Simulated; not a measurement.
# Random alloy of the zinc-blende InAs-InSb line, x = 0.25 (64 atoms): relaxation and levels of theory

Which bonds does the relaxation leave, and how do forces and pressure change with k-mesh and functional?

Calculated with an electronic-structure code: Kohn-Sham DFT, PBE, PAW (set soft_2), plane waves; cutoff 420 eV, Γ point, fermi-dirac smearing of 0.025 eV.

**The cell**

The cell holds 64 atoms: 32 In, 24 As and 8 Sb. Its edges and angles: a = 12.600 Å, b = 12.600 Å, c = 12.600 Å, α = 90.0°, β = 90.0°, γ = 90.0°. It derives from InAs (zinc-blende InAs-InSb) and InSb, repeated 2×2×2. Zinc-blende InAs-InSb: 64 atoms, 8 of 32 As sites given to Sb at random, cell and internal coordinates interpolated linearly between the end members (Vegard's rule); not relaxed, displaced by a Gaussian of 0.02 Å. Lattice constants are starting values near those of PBE.

Cell and atoms were relaxed with PBE. The walk converged after 6 steps by the program's count, with a largest force component of 0.0223 eV/Å; it began at an r.m.s. force component of 0.41 eV/Å. The edges went from 12.600, 12.600, 12.600 to 12.613, 12.719, 12.644 Å, and the volume from 31.256 to 31.691 Å³ an atom (+1.4 %).

The input of the reference single point:

```yaml
crystal:
  lattice:
    - [12.61232, -0.00017, -0.07622]
    - [-0.00017, 12.71913, -0.01114]
    - [-0.07622, -0.01114, 12.64397]
  atoms:
    - { symbol: In, position: [0.99377, 0.00787, 0.00656] }
    - { symbol: As, position: [0.12487, 0.13042, 0.12524] }
    - { symbol: In, position: [0.99919, 0.24953, 0.24942] }
    - { symbol: As, position: [0.1267, 0.37372, 0.37053] }
    [... 58 atom lines left out ...]
    - { symbol: In, position: [0.74708, 0.76251, 0.49848] }
    - { symbol: As, position: [0.87112, 0.88068, 0.62564] }
kpoints:
  mp_grid: { grid: [1, 1, 1] }
hamiltonian:
  xc: pbe
scf:
  occupations: { method: fermi_dirac, width: 0.025 }
output:
  forces: true
  stress: true
  populations: true
  dos:
    method: { smearing: { sigma: 0.08 } }
    de: 0.05
    projected: { site_lists: { As: [As], In: [In], Sb: [Sb] } }
  eigenvalues: true
  write_density: true
  write_potential: true
  volumetric_format: npy
```

**Bonds after relaxation**

Bonds by pair of elements; cutoffs follow the first minimum of g(r), held within bounds set by covalent radii, and pairs that aren't listed don't count as bonded:

| pair A-B | cutoff (Å) | bonds | mean length (Å) | spread (Å) | shortest (Å) | B about A | A about B |
| --- | --- | --- | --- | --- | --- | --- | --- |
| In-As | 3.12 | 96 | 2.71 | 0.012 | 2.66 | 3 | 4 |
| In-Sb | 3.29 | 32 | 2.85 | 0.01 | 2.82 | 1 | 4 |

How many atoms have how many bonded neighbours:

| element | mean | 4 |
| --- | --- | --- |
| As | 4 | 24 |
| In | 4 | 32 |
| Sb | 4 | 8 |

**Levels of theory**

Single points at the relaxed geometry:

| functional | k-mesh | pressure (GPa) | r.m.s. force component (eV/Å) | SCF cycles | time |
| --- | --- | --- | --- | --- | --- |
| PBE | 1×1×1 | 0.00 | 0.007 | 10 | 48 s |
| PBE | 2×2×2 | -0.62 | 0.060 | 10 | 9.6 min |
| r2SCAN | 1×1×1 | -1.72 | 0.011 | 11 | 1.7 min |
| PBEsol | 1×1×1 | -2.24 | 0.010 | 10 | 47 s |

Cutoffs: 420 eV for PBE and PBEsol; 500 eV for r2SCAN. Times come from shared hosts and are rough.

**Findings**

Every run has partly filled levels at the Fermi energy. Against the reference the pressure changes with r2SCAN by -1.7 GPa and PBEsol by -2.2 GPa; a negative change means a smaller volume than PBE would take. The denser mesh moves the energy by -58.2 meV/atom and the pressure by -0.62 GPa, so the reference mesh, on which the relaxation ran, isn't converged. On it the r.m.s. force component is 0.060 eV/Å against 0.007, so the geometry is at rest on the reference mesh alone.

Limits: All single points share the geometry relaxed with PBE. One random arrangement of the atoms on their sites. Spin–orbit coupling is left out, which matters for the levels of the heavy elements. In some runs the program notes that it cut back its work space to fit the memory limit.

Wall times in the study that this comes from, which may hold more runs than are used here (In4SbAs3, 64 atoms), all on 4 threads of Arm Neoverse V2, shared host:

| run | level | k-mesh | cutoff | wall time |
| --- | --- | --- | --- | --- |
| SCF | PBE | 1×1×1 | 420 eV | 33 s |
| cell relaxation | PBE | 1×1×1 | 420 eV | 3.9 min |
| SCF and DOS | PBE | 1×1×1 | 420 eV | 48 s |
| SCF and DOS | PBE | 2×2×2 | 420 eV | 9.6 min |
| SCF and DOS | r2SCAN | 1×1×1 | 500 eV | 1.7 min |
| SCF and DOS | PBEsol | 1×1×1 | 420 eV | 47 s |

[Logs are printed without paths, hosts, clocks, repeated set-up lines and the standing remarks that a program may print on its own settings, such as how far it seeks lower states.]

[Hosts, paths, dates, database ids (printed as entryN), source tags and the programs' standing remarks are cut or masked in the printed files.]
